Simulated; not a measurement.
# Metal on semiconductor: SiC/ZrB2, part 5 of 5

Wanted: barrier heights, local density of states and T(E) for SiC/ZrB2. The semiconductor is SiC zinc blende(111), undoped, with its far face capped by hydrogen, and the metal is ZrB2 AlB2(0001), in direct contact. After relaxation the nearest pair at the metal is B–Si at 2.66 Å, at a slant, too long for a bond. The common net has a side of 3.097 Å, which strains the semiconductor by +0.0 % and the metal by -2.6 %, against typed lattice constants near PBE's. The first steps treat the bulk crystals alone.

PBE DFT, plane waves, PAW files (the session's first sound run).

So far. Step 7 (T(E) from the semiconductor into the metal, atomic …): The semiconductor's channels close between -1.15 and +0.25 eV. In the worse lead the potential repeats within 54 meV, which the program flags as too much for a lead, so the metal lead, which has this step, is on the short side.

**9. The first cell with another functional, cutoff 500 eV**

This step: r2SCAN DFT, plane waves, PAW files; ballistic transmission by layer matching between semi-infinite leads.

System of this step: SiC/ZrB2. The cell holds 50 atoms: 13 C, 13 Si, 16 B, 7 Zr and 1 H. Its edges and angles: a = 3.097 Å, b = 3.097 Å, c = 87.288 Å, α = 90.0°, β = 90.0°, γ = 120.0°. Regions: left electrode, 20 atoms (10 C and 10 Si); barrier, 6 atoms (3 C and 3 Si); right electrode, 23 atoms (16 B and 7 Zr). Vacuum lies along c.

r2SCAN opens the gap somewhat, so the first cell is run again with it to see how the barriers share the change.

Input file input.yaml:

```yaml
crystal:
  lattice:
    - [3.097, 0.0, 0.0]
    - [-1.5485, 2.6820806755, 0.0]
    - [0.0, 0.0, 87.2878346613]
  atoms:
    - { symbol: C, position: [0.66666667, 0.33333333, 0.1729908877] }
    - { symbol: Si, position: [0.0, 0.0, 0.1802325536] }
    - { symbol: C, position: [0.0, 0.0, 0.2019602445] }
    - { symbol: Si, position: [0.33333333, 0.66666667, 0.2092019104] }
    - { symbol: C, position: [0.33333333, 0.66666667, 0.2309296014] }
    - { symbol: Si, position: [0.66666667, 0.33333333, 0.2381712672] }
    - { symbol: C, position: [0.66666667, 0.33333333, 0.2598989582] }
    - { symbol: Si, position: [0.0, 0.0, 0.2671406241] }
    - { symbol: C, position: [0.0, 0.0, 0.2888683151] }
    - { symbol: Si, position: [0.33333333, 0.66666667, 0.2961099809] }
    - { symbol: C, position: [0.33333333, 0.66666667, 0.3178376719] }
    - { symbol: Si, position: [0.66666667, 0.33333333, 0.3250793378] }
    - { symbol: C, position: [0.66666667, 0.33333333, 0.3468070288] }
    - { symbol: Si, position: [0.0, 0.0, 0.3540486946] }
    - { symbol: C, position: [0.0, 0.0, 0.3757763856] }
    - { symbol: Si, position: [0.33333333, 0.66666667, 0.3830180515] }
    - { symbol: C, position: [0.33333333, 0.66666667, 0.4047457424] }
    - { symbol: Si, position: [0.66666667, 0.33333333, 0.4119874083] }
    - { symbol: C, position: [0.66666667, 0.33333333, 0.4337121662] }
    - { symbol: Si, position: [0.0, 0.0, 0.440954186] }
    - { symbol: C, position: [0.0, 0.0, 0.462684865] }
    - { symbol: Si, position: [0.33333333, 0.66666667, 0.4699166787] }
    - { symbol: C, position: [0.33333333, 0.66666667, 0.4916522346] }
    - { symbol: Si, position: [0.66666667, 0.33333333, 0.4988711135] }
    - { symbol: C, position: [0.66666667, 0.33333333, 0.5207091668] }
    - { symbol: Si, position: [0.0, 0.0, 0.5287391787] }
    - { symbol: B, position: [0.33333333, 0.66666667, 0.5513528987] }
    - { symbol: B, position: [0.66666667, 0.33333333, 0.5521992482] }
    - { symbol: Zr, position: [0.0, 0.0, 0.5722930077] }
    - { symbol: B, position: [0.33333333, 0.66666667, 0.5928813657] }
    - { symbol: B, position: [0.66666667, 0.33333333, 0.5928813657] }
    - { symbol: Zr, position: [0.0, 0.0, 0.6134421767] }
    - { symbol: B, position: [0.33333333, 0.66666667, 0.6340029877] }
    - { symbol: B, position: [0.66666667, 0.33333333, 0.6340029877] }
    - { symbol: Zr, position: [0.0, 0.0, 0.6545637986] }
    - { symbol: B, position: [0.33333333, 0.66666667, 0.6751246096] }
    - { symbol: B, position: [0.66666667, 0.33333333, 0.6751246096] }
    - { symbol: Zr, position: [0.0, 0.0, 0.6956854206] }
    - { symbol: B, position: [0.33333333, 0.66666667, 0.7162462316] }
    - { symbol: B, position: [0.66666667, 0.33333333, 0.7162462316] }
    - { symbol: Zr, position: [0.0, 0.0, 0.7368070426] }
    - { symbol: B, position: [0.33333333, 0.66666667, 0.7573678536] }
    - { symbol: B, position: [0.66666667, 0.33333333, 0.7573678536] }
    - { symbol: Zr, position: [0.0, 0.0, 0.7779286646] }
    - { symbol: B, position: [0.33333333, 0.66666667, 0.7984894756] }
    - { symbol: B, position: [0.66666667, 0.33333333, 0.7984894756] }
    - { symbol: Zr, position: [0.0, 0.0, 0.8190502865] }
    - { symbol: B, position: [0.33333333, 0.66666667, 0.8396110975] }
    - { symbol: B, position: [0.66666667, 0.33333333, 0.8396110975] }
    - { symbol: H, position: [0.66666667, 0.33333333, 0.1603889025] }
kpoints:
  mp_grid: { grid: [12, 12, 1] }
scf:
  occupations: { method: fermi_dirac, width: 0.1 }
  max_iter: 150
hamiltonian:
  xc: r2scan
efield:
  axis: 3
  dipole_correction: true
output:
  transmission:
    kmesh: [18, 18]
    e_range: [-2.5, 2.5]
    de: 0.05
    leads: [[8, 10], [37, 40]]
  dos: { projected: true, e_range: [-6, 5], de: 0.05 }
  write_potential: true
  write_density: true
  volumetric_format: npy
```

Run with:

```bash
> dft run input.yaml --threads 4 --pin off --max-ram 12288MiB --backend cpu --events-out ev --progress --plain --runs-dir out
```

Numbers of over 12 decimals in the logs are rounded to 6 here.

The program printed:

```text
[...]
Crystal: 50 atoms, lattice volume = 725.048 Å³
Basis set: ecut = 500 eV, 18523 PW (Γ), exchange–correlation on 96×96×2560 points (64 copies of the dense FFT grid, shifted against one another)
Bands: 169, of which v1, the nominal top of the filled ones, is band 119 counted from 1 (118 counted from 0)
Symmetry: 6 space group operations
[...]
k-points: 19 of 144 (time reversal used)
[...]
SCF iter   1: F=—  HF=-43490.323818 eV  |F-HF|=—  |Δ(HF+E_count)|=         —  Δρ=6.03e-3  dr2=4.87e0  dr2_τ=4.45e0  ethr=1.77e-3  p=-0.172 e·Å  D=-4.29e-2 V/Å  ΔV_dip=3.74 eV  dr2_dipole=1.43e0  V_vac-E_F(+/−)=6.10/2.36 eV  ⟨swp⟩=11.5  Hψ=20477  notcnv=0  defer=281
[...]
SCF iter  28: F=-43491.369622 eV  HF=-43491.369622 eV  |F-HF|=2.60e-8  |Δ(HF+E_count)|=   4.61e-9  Δρ=3.22e-7  dr2=2.59e-8  dr2_τ=6.76e-11  ethr=1.60e-12  p=-0.147 e·Å  D=-3.68e-2 V/Å  ΔV_dip=3.21 eV  dr2_dipole=2.25e-10  V_vac-E_F(+/−)=6.31/3.09 eV  ⟨swp⟩=11.1  Hψ=7826  notcnv=0
SCF 1 converged in 28 iterations: F = -43491.369622 eV  dr2 = 2.59e-8
[...]
transmission: 191 of 1887 steps passed
transmission: 379 of 1887 steps passed
[...]
transmission: 1887 of 1887 steps passed
[...]
SCF converged after 28 iterations
an eigenvalue changed by more than its tolerance at an iteration that met the thresholds in force, so the SCF went on 2 times, its first undamped step at iteration 23: the last check found none over its tolerance
Free energy (F): -43491.369622 eV
[...]
Internal energy: -43491.234820 eV  (E = F + TS)
E sigma→0 (E₀):  -43491.302221 eV
Entropy (-TS):   -0.134802 eV (-2.696 meV/atom)
Fermi energy:    7.342994 eV
Dipole field:    D = -0.036776 V/Å  (p = -0.147357 e·Å, saw-weighted, corrected)
Work function:   Φ+ = 6.3054 eV   Φ− = 3.0953 eV
[...]
--- Band table (eV; the first three rows and the last of 19) ---
  k-point 0: bands = [... 115 lower, 7.6057, 7.9780, 8.3237, 8.3237, 8.4897, 8.5798, 8.5798, 8.6419, ... 46 higher]
  k-point 1: bands = [... 115 lower, 7.2851, 7.7308, 7.9489, 8.2222, 8.5768, 8.6444, 8.6954, 8.8560, ... 46 higher]
  k-point 2: bands = [... 115 lower, 6.7831, 6.8427, 7.1547, 7.7035, 8.5738, 8.7624, 8.8649, 9.1411, ... 46 higher]
  k-point 18: bands = [... 115 lower, 4.8309, 6.0569, 6.5524, 7.6475, 7.6475, 7.9041, 9.2284, 9.2460, ... 46 higher]
--- Transmission ---
  basis      : 85 plane waves across, 51 finite elements along
  points     : 37, standing for a mesh of 18 x 18
[...]
channels       : 0.000000e0 a spin
[...]
slowest decay  : 0.1673 /Å at (0.5000, 0.0000)
[...]
channels       : 2.067901e-1 a spin
[...]
slowest decay  : 0.0373 /Å at (0.2222, 0.2222)
  junction   : crystal 0 to crystal 1, 31.54 to 59.13 Å
    transmission   : 0.000000e0 a spin
[...]
```

Wall time 12 min (4 threads of Arm Neoverse V1, shared host); peak memory 6.2 GiB; 46 min of CPU time.

This step gave:

- free energy: -43491.3696 eV
- Fermi energy: 7.343 eV
- potential step in the lower lead: 1 meV
- potential step in the upper lead: 59.2 meV
- work function, upper face: 6.305 eV
- work function, lower face: 3.095 eV
- dipole moment: -0.1474 e·Å
- dipole field: -0.03678 V/Å

One spin. Transmission, zone mean against energy, zero at the Fermi level:

energy (eV), transmission, zone mean and a bar:
```
    -2.50      0.098 ###############
    -2.35      0.104 ################
    -2.25      0.107 ################
    -2.10      0.137 #####################
    -1.95      0.156 ########################
    -1.80      0.134 #####################
    -1.70      0.108 #################
    -1.55      0.089 ##############
    -1.40      0.023 ####
    -1.30      0.000 
    -1.15      0.000 
    -1.00      0.000 
    -0.90      0.000 
    -0.75      0.000 
    -0.60      0.000 
    -0.45      0.000 
    -0.35      0.000 
    -0.20      0.000 
    -0.05      0.000 
     0.00      0.000 
     0.05      0.000 
     0.20      0.000 
     0.35      0.000 
     0.45      0.000 
     0.60      0.000 
     0.75      0.000 
     0.90      0.000 
     1.00      0.000 
     1.15      0.002 
     1.30      0.007 #
     1.40      0.008 #
     1.55      0.011 ##
     1.70      0.021 ###
     1.80      0.029 ####
     1.95      0.050 ########
     2.10      0.081 ############
     2.25      0.126 ###################
     2.35      0.157 ########################
     2.50      0.195 ##############################
```

One spin. The open channels, zone mean by energy, zero at the Fermi level:

```
energy (eV)  lower lead  upper lead
     -2.400        1.08       0.944
     -2.200       0.769       0.926
     -2.000       0.620       0.731
     -1.800       0.435        0.75
     -1.600       0.287       0.769
     -1.400       0.120       0.676
     -1.200           0       0.565
     -1.000           0       0.509
     -0.800           0       0.546
     -0.600           0       0.373
     -0.400           0       0.225
     -0.200           0       0.299
      0.000           0       0.207
      0.200           0       0.410
      0.400           0       0.522
      0.600      0.0278       0.633
      0.800      0.0648       0.762
      1.000       0.120       0.849
      1.200       0.176        1.05
      1.400       0.213        1.22
      1.600       0.306        1.38
      1.800       0.343        1.56
      2.000       0.361        1.65
      2.200       0.472        1.64
      2.400       0.528        1.66
```

Projected DOS an atom over height of the atomic layer and energy from the Fermi level. Layers: H C Si C Si C Si C Si C Si C Si C Si C Si C Si C Si C Si C Si C Si B2 Zr B2 Zr B2 Zr B2 Zr B2 Zr B2 Zr B2 Zr B2; projections on atoms miss part of the total, and the computed bands can run out at the top of the range; a column is the mean of 3 neighbouring layers, the last of those left over.

Ten even steps from '_' (0.00 states/eV) to '@' (1.01 states/eV), each cell a mean:
```
::::--::--::--::::++@@**@@++
::::--::--::--::::==##==##==
..::::::::::::::::==**==**==
..................--**--**--
__..............::==**--**--
________________..--==--++--
________________..::++--++::
________________..::==----..
________________::::::......
________________....____..::
__________________....__..++
__________________::::....::
________________..----..----
..::..::..::..::::--==--==::
::==::==::==::==::==**==****
--**==++==++==++--==++==++++
--++--++==++==++--==++++++==
--**==++==++==**--==**++**==
--**==++==++==++==========::
::++==++==++==++----------::
--==--==--==--==----::--::::
--------::--::----::::::::::
```
Columns: height of the atomic layer (Å) from 14.9 to 71.5 (not evenly spaced); rows upwards: energy from the Fermi level (eV) from -6 to 5.

The semiconductor's channels close between -1.30 and +0.45 eV. In the worse lead the potential repeats within 59 meV, which the program flags as too much for a lead, so the metal lead, which has this step, is on the short side.

**10. The same cell, other settings**

This step: PBE DFT, plane waves, PAW files; ballistic transmission by layer matching between semi-infinite leads; changed: output.transmission.bias = [0.5].

The setting was drawn as a possible misstep, on purpose. Where the input is shown as a difference, that is against the step before, not the twin.

Edit input.yaml of step 9 so:

```diff
@@ -62,3 +62,3 @@
 hamiltonian:
-  xc: r2scan
+  xc: pbe
 efield:
@@ -72,2 +72,3 @@
     leads: [[8, 10], [37, 40]]
+    bias: [0.5]
   dos: { projected: true, e_range: [-6, 5], de: 0.05 }
```

The program printed:

```text
Error: YAML parse error: error: line 73 column 5: unknown field `bias`, expected one of leads, temperature, e_range, de, kmesh, mesh_tolerance, kpoints, reduced_basis
  --> <input>:73:5
   |
71 |     de: 0.05
72 |     leads: [[8, 10], [37, 40]]
73 |     bias: [0.5]
   |     ^ unknown field `bias`, expected one of leads, temperature, e_range, de, kmesh, mesh_tolerance, kpoints, reduced_basis
74 |   dos: { projected: true, e_range: [-6, 5], de: 0.05 }
75 |   write_potential: true
   |
```

Run time: 0.02 s. Hardware: 4 threads; peak memory 0.022 GiB.

The input was rejected at the start.

The program's message: “Error: YAML parse error: error: line 73 column 5: unknown field `bias`, expected one of leads, temperature, e_range, de, kmesh, mesh_tolerance, kpoints, reduced_basis”

The change that led to it: output.transmission.bias = [0.5].

**11. Summary of results**

| Property | Result |
| --- | --- |
| valence edge of the semiconductor lead against the Fermi level, 6 planes | -1.10 eV |
| conduction edge of the semiconductor lead against the Fermi level, 6 planes | +0.30 eV |
| valence edge of the semiconductor lead against the Fermi level, 10 planes | -1.15 eV |
| conduction edge of the semiconductor lead against the Fermi level, 10 planes | +0.30 eV |
| valence edge of the semiconductor lead against the Fermi level, 14 planes | -1.15 eV |
| conduction edge of the semiconductor lead against the Fermi level, 14 planes | +0.25 eV |
| valence edge of the semiconductor lead against the Fermi level, r2SCAN | -1.30 eV |
| conduction edge of the semiconductor lead against the Fermi level, r2SCAN | +0.45 eV |

What this shows: The metal's Fermi level lies in the gap of the semiconductor, 0.30 eV under the first conduction channel and 1.10 eV over the last valence one, as read in the lead, away from the contact; bands can bend on the way there. The edges are read from the typed mesh and energy grid, to 0.05 eV at best. Adding 8 atomic planes to the layer under the metal moves the conduction edge by -0.05 eV, about one grid step or less. r2SCAN moves the edges to -1.30 and +0.45 eV, 1.75 eV apart on the grid against 1.40 eV. The semiconductor is undoped and only a few nanometres thick, with its far face capped by hydrogen. A semilocal functional narrows gaps, and the two barriers add up to the gap, so their sum is too small. No spin-orbit coupling, phonons, disorder or image charges enter; the interfaces are ordered, one cell wide and lattice-matched by strain. Semilocal gaps are too small, which can bring a band edge of the barrier nearer to the Fermi level than it is.

[Logs are printed without paths, hosts, clocks, repeated set-up lines and the standing remarks that a program may print on its own settings, such as how far it seeks lower states.]

[Hosts, paths, dates, database ids (printed as entryN), source tags and the programs' standing remarks are cut or masked in the printed files.]
